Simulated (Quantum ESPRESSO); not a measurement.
# 2H-WSeTe, 1 layer: a series in biaxial strain, part 3 of 7

Aim: how the results for 2H-WSeTe, 1 layer change with biaxial strain.

Quantum ESPRESSO 7.5; plane-wave DFT, PBE, GBRV ultrasoft pseudopotentials.

So far. Step 2 (Variable-cell relaxation of the reference):  The last row is no step: it is a fresh SCF in the final cell with a new plane-wave basis, -0 meV from the row before. Step 3 (Relaxation with pw.x, -4 %): The relaxation lowers the energy by 18 meV an atom.

**4. Ground state, -4 %**

The self-consistent run of this member.

File m0.scf.in:

```
&control
  prefix = 'm0.scf'
  outdir = './out'
  pseudo_dir = './pseudo'
  calculation = 'scf'
  tprnfor = .true.
  tefield = .true.
  dipfield = .true.
/
&system
  ibrav = 0
  nat = 3
  ntyp = 3
  ecutwfc = 40
  ecutrho = 200
  occupations = 'smearing'
  smearing = 'fd'
  degauss = 0.002
  edir = 3
  emaxpos = 0.97
  eopreg = 0.04
  eamp = 0.0
  nbnd = 17
/
&electrons
  conv_thr = 1e-09
  mixing_beta = 0.4
  electron_maxstep = 120
  mixing_mode = 'plain'
/
ATOMIC_SPECIES
  Te  127.6000  te_pbe_v1.uspp.F.UPF
  W   183.8400  w_pbe_v1.2.uspp.F.UPF
  Se  78.9710  se_pbe_v1.uspp.F.UPF
CELL_PARAMETERS angstrom
  3.30244982016000 0.00000000000000 0.00000000000000
  -1.65122491008000 2.86000543968000 0.00000000000000
  0.00000000000000 0.00000000000000 18.85754675600000
ATOMIC_POSITIONS crystal
  Te  0.333333333300 0.666666666700 0.403902499300
  W   0.000000000000 0.000000000000 0.507076173500
  Se  0.333333333300 0.666666666700 0.595870564200
K_POINTS automatic
  12 12 1 0 0 0
```

On the command line:

```
$ OMP_NUM_THREADS=1 mpirun -n 8 pw.x -nk 8 -in m0.scf.in > m0.scf.out
```

The program printed:

```text
[banner, memory and clock lines left out]
Program PWSCF v.7.5 starts
[citation notice left out]

[...]
bravais-lattice index     =            0
     lattice parameter (alat)  =       6.2407  a.u.
     unit-cell volume          =    1201.9458 (a.u.)^3
     number of atoms/cell      =            3
     number of atomic types    =            3
     number of electrons       =        26.00
     number of Kohn-Sham states=           17
     kinetic-energy cutoff     =      40.0000  Ry
     charge density cutoff     =     200.0000  Ry
     scf convergence threshold =      1.0E-09
     mixing beta               =       0.4000
     number of iterations used =            8  plain     mixing
     Exchange-correlation= SLA  PW   PBE  PBE
                           (   1   4   3   4   0   0   0)

[...]
PseudoPot. # 1 for Te read from file:
     ./pseudo/te_pbe_v1.uspp.F.UPF
     Pseudo is Ultrasoft + core correction, Zval =  6.0
     Generated by new atomic code, or converted to UPF format
     Using radial grid of  891 points,  5 beta functions with:
                l(1) =   0
                l(2) =   0
                l(3) =   1
                l(4) =   1
                l(5) =   2
     Q(r) pseudized with  6 coefficients,  rinner =    1.800   1.800   1.800
                                                       1.800   1.800

     PseudoPot. # 2 for W  read from file:
     ./pseudo/w_pbe_v1.2.uspp.F.UPF
     Pseudo is Ultrasoft + core correction, Zval = 14.0
     Generated by new atomic code, or converted to UPF format
     Using radial grid of  923 points,  8 beta functions with:
                l(1) =   0
                l(2) =   0
                l(3) =   0
                l(4) =   1
                l(5) =   1
                l(6) =   2
                l(7) =   2
                l(8) =   3
     Q(r) pseudized with  6 coefficients,  rinner =    1.350   1.350   1.350
                                                       1.350   1.350   1.350
                                                       1.350

     PseudoPot. # 3 for Se read from file:
     ./pseudo/se_pbe_v1.uspp.F.UPF
     Pseudo is Ultrasoft + core correction, Zval =  6.0
     Generated by new atomic code, or converted to UPF format
     Using radial grid of  877 points,  6 beta functions with:
                l(1) =   0
                l(2) =   0
                l(3) =   1
                l(4) =   1
                l(5) =   2
                l(6) =   2
     Q(r) pseudized with  8 coefficients,  rinner =    1.300   1.300   1.300
                                                       1.300   1.300

     atomic species   valence    mass     pseudopotential
     Te                6.00   127.60000     Te( 1.00)
     W                14.00   183.84000     W ( 1.00)
     Se                6.00    78.97100     Se( 1.00)

     No symmetry found

[...]
number of k points=    74  Fermi-Dirac smearing, width (Ry)=  0.0020
[...]
Dense  grid:    57203 G-vectors     FFT dimensions: (  30,  30, 162)

     Smooth grid:    41147 G-vectors     FFT dimensions: (  25,  25, 144)

     Initial potential from superposition of free atoms

     starting charge      25.8994, renormalised to      26.0000

     negative rho (up, down):  6.485E-02 0.000E+00

     Adding external electric field

     Computed dipole along edir(3) :
        Dipole                0.0114 Ry au,          0.0289 Debye
        Dipole field          0.0001 Ry au,

        Potential amp.       -0.0081 Ry
        Total length         34.2102 bohr

     Starting wfcs are   21 randomized atomic wfcs

     per-process dynamical memory:    59.2 Mb

     Self-consistent Calculation

     iteration #  1     ecut=    40.00 Ry     beta= 0.40
     Davidson diagonalization with overlap
     ethr =  1.00E-02,  avg # of iterations =  2.0

     Threshold (ethr) on eigenvalues was too large:
     Diagonalizing with lowered threshold

     Davidson diagonalization with overlap
     ethr =  8.39E-04,  avg # of iterations =  1.0

     negative rho (up, down):  6.613E-02 0.000E+00

     Adding external electric field

     Computed dipole along edir(3) :
        Dipole               -0.5666 Ry au,         -1.4401 Debye
        Dipole field         -0.0059 Ry au,

        Potential amp.        0.4053 Ry
        Total length         34.2102 bohr

     total energy              =    -229.19407973 Ry
     estimated scf accuracy    <       0.23207030 Ry

     iteration #  2     ecut=    40.00 Ry     beta= 0.40
[...]
negative rho (up, down):  6.602E-02 0.000E+00

[...]
Dipole                0.0611 Ry au,          0.1553 Debye
[...]
total energy              =    -229.10091061 Ry
     estimated scf accuracy    <       2.04350429 Ry

     iteration #  3     ecut=    40.00 Ry     beta= 0.40
[...]
negative rho (up, down):  6.632E-02 0.000E+00

[...]
Dipole               -0.0735 Ry au,         -0.1869 Debye
[...]
total energy              =    -229.27507913 Ry
     estimated scf accuracy    <       0.08608588 Ry

     iteration #  4     ecut=    40.00 Ry     beta= 0.40
[...]
negative rho (up, down):  6.734E-02 0.000E+00

[...]
Dipole               -0.0694 Ry au,         -0.1763 Debye
[...]
total energy              =    -229.28398672 Ry
     estimated scf accuracy    <       0.01241864 Ry

     iteration #  5     ecut=    40.00 Ry     beta= 0.40
[...]
negative rho (up, down):  6.786E-02 0.000E+00

[...]
Dipole               -0.0707 Ry au,         -0.1796 Debye
[...]
total energy              =    -229.28542947 Ry
     estimated scf accuracy    <       0.00052150 Ry

     iteration #  6     ecut=    40.00 Ry     beta= 0.40
[...]
negative rho (up, down):  6.806E-02 0.000E+00

[...]
Dipole               -0.0749 Ry au,         -0.1904 Debye
[...]
total energy              =    -229.28552618 Ry
     estimated scf accuracy    <       0.00013001 Ry

[...]
iteration #  9     ecut=    40.00 Ry     beta= 0.40
[...]
negative rho (up, down):  6.801E-02 0.000E+00

[...]
Dipole               -0.0751 Ry au,         -0.1909 Debye
[...]
total energy              =    -229.28555559 Ry
     estimated scf accuracy    <       0.00000020 Ry

     iteration # 10     ecut=    40.00 Ry     beta= 0.40
[...]
negative rho (up, down):  6.800E-02 0.000E+00

[...]
Dipole               -0.0752 Ry au,         -0.1911 Debye
[...]
total energy              =    -229.28555569 Ry
     estimated scf accuracy    <       0.00000011 Ry

     iteration # 11     ecut=    40.00 Ry     beta= 0.40
[...]
negative rho (up, down):  6.800E-02 0.000E+00

[...]
Dipole               -0.0751 Ry au,         -0.1910 Debye
[...]
total energy              =    -229.28555571 Ry
     estimated scf accuracy    <          4.3E-09 Ry

     iteration # 12     ecut=    40.00 Ry     beta= 0.40
[...]
negative rho (up, down):  6.800E-02 0.000E+00

[...]
Dipole               -0.0752 Ry au,         -0.1911 Debye
[...]
End of self-consistent calculation

          k = 0.0000 0.0000 0.0000 (  5171 PWs)   bands (ev):

   -72.7983 -37.0923 -36.8909 -36.8909 -13.2634 -11.9670  -5.1352  -1.7006
    -0.8128  -0.8128   0.4628   0.6070   0.6070   4.2221   4.2221   5.1214
     5.1215

          k = 0.0000 0.0962 0.0000 (  5157 PWs)   bands (ev):

   -72.7977 -37.0896 -36.9054 -36.8941 -13.1612 -11.8799  -4.9944  -1.7984
    -1.0330  -0.7482   0.2691   0.4717   0.6218   3.8589   4.2459   4.4018
     4.8863

[...]
the Fermi energy is     1.7074 ev

!    total energy              =    -229.28555572 Ry
     estimated scf accuracy    <          8.0E-10 Ry
     smearing contrib. (-TS)   =      -0.00000000 Ry
     internal energy E=F+TS    =    -229.28555572 Ry

     The total energy is F=E-TS. E is the sum of the following terms:
     one-electron contribution =    -883.00938061 Ry
     hartree contribution      =     442.79748862 Ry
     xc contribution           =     -85.53132814 Ry
     ewald contribution        =     296.45760530 Ry
     electric field correction =       0.00005910 Ry

     convergence has been achieved in  12 iterations

     negative rho (up, down):  6.800E-02 0.000E+00

     Forces acting on atoms (cartesian axes, Ry/au):

     atom    1 type  1   force =    -0.00000006   -0.00000002   -0.00008442
     atom    2 type  2   force =     0.00000007   -0.00000007   -0.00014929
     atom    3 type  3   force =    -0.00000001    0.00000008    0.00023371

     Total force =     0.000290     Total SCF correction =     0.000089
     SCF correction compared to forces is large: reduce conv_thr to get better values

[...]
```

Run time: 23 s. Hardware: 8 MPI ranks of Arm Neoverse V1, shared host; peak memory 0.87 GiB.

Numbers from this step:

* free energy: -3119.5889 eV
* Fermi energy: 1.707 eV
* dipole along the normal: -0.03979 e·Å
* valence top, on the run's zero: 1.041 eV
* conduction bottom, on the run's zero: 2.375 eV
* gap by band count: 1.334 eV

**5. Potential by pp.x, -4 %**

plot_num = 11 writes the bare and Hartree potential, from which vacuum levels or, in a crystal, the mean potential are read.

File m0.pot.in:

```
&inputpp
  prefix = 'm0.scf'
  outdir = './out'
  filplot = 'm0.pot.dat'
  plot_num = 11
/
```

On the command line:

```
$ OMP_NUM_THREADS=1 mpirun -n 8 pp.x -in m0.pot.in > m0.pot.out
```

The program printed:

```text
[banner, memory and clock lines left out]
Program POST-PROC v.7.5 starts

          URL

     ./out/m0.scf.save/

     IMPORTANT: XC functional enforced from input :
     Exchange-correlation= PBE
                           (   1   4   3   4   0   0   0)
     Any further DFT definition will be discarded
     Please, verify this is what you really want

     negative rho (up, down):  6.800E-02 0.000E+00

     Adding external electric field

     Computed dipole along edir(3) :
        Dipole               -0.0752 Ry au,         -0.1911 Debye
        Dipole field         -0.0008 Ry au,

        Potential amp.        0.0538 Ry
        Total length         34.2102 bohr

     Calling punch_plot, plot_num =  11

     Adding external electric field

     Computed dipole along edir(3) :
        Dipole               -0.0752 Ry au,         -0.1911 Debye
        Dipole field         -0.0008 Ry au,

        Potential amp.        0.0538 Ry
        Total length         34.2102 bohr

     Writing data to file  m0.pot.dat
     Message from routine chdens:
     namelist plot not found or invalid, exiting
```

Run time: 1.1 s. Hardware: 8 MPI ranks; peak memory 0.09 GiB.

Numbers from this step:

- slope of the potential above: 1.01e-4 eV/Å
- upper vacuum line continued to the top atoms, over the valence top: 5.184 eV
- slope of the potential below: -1.39e-4 eV/Å
- lower vacuum line continued to the bottom atoms, over the valence top: 4.422 eV
- vacuum level at the upper face over the valence top of the mesh: 5.185 eV
- vacuum level at the lower face over the valence top of the mesh: 4.422 eV

Electrostatic potential energy of an electron, with the sawtooth; zero at the highest filled level of the SCF mesh. Table of potential energy, planar mean by z:

| z (Å) | potential energy, planar mean (eV) |
| --- | --- |
| 0.0 | 4.61 |
| 0.5 | 4.42 |
| 1.0 | 4.42 |
| 1.5 | 4.42 |
| 2.0 | 4.42 |
| 2.5 | 4.42 |
| 3.0 | 4.42 |
| 3.5 | 4.42 |
| 4.0 | 4.42 |
| 4.5 | 4.41 |
| 5.0 | 4.38 |
| 5.5 | 4.23 |
| 6.0 | 3.62 |
| 6.5 | 1.17 |
| 7.0 | 6.37 |
| 7.5 | 23.2 |
| 8.0 | 15.5 |
| 8.5 | -2.65 |
| 9.0 | -7.14 |
| 9.5 | -10.8 |
| 10.0 | -8.55 |
| 10.5 | -5.46 |
| 11.0 | -14.0 |
| 11.5 | -12.7 |
| 12.0 | -0.286 |
| 12.5 | 3.94 |
| 13.0 | 4.90 |
| 13.5 | 5.12 |
| 14.0 | 5.17 |
| 14.5 | 5.18 |
| 15.0 | 5.18 |
| 15.5 | 5.18 |
| 16.0 | 5.18 |
| 16.5 | 5.18 |
| 17.0 | 5.18 |
| 17.5 | 5.18 |
| 18.0 | 5.18 |
| 18.5 | 4.97 |

(Continued in part 4 of 7.)

[Logs are printed without paths, hosts, clocks, repeated set-up lines and the standing remarks that a program may print on its own settings, such as how far it seeks lower states.]

[Hosts, paths, dates, database ids (printed as entryN), source tags and the programs' standing remarks are cut or masked in the printed files.]

[Maps of the electrostatic potential energy from the unnamed code leave out the sawtooth potential of an applied field or a dipole correction, so their vacuum need not be flat; planar profiles and work functions include it.]
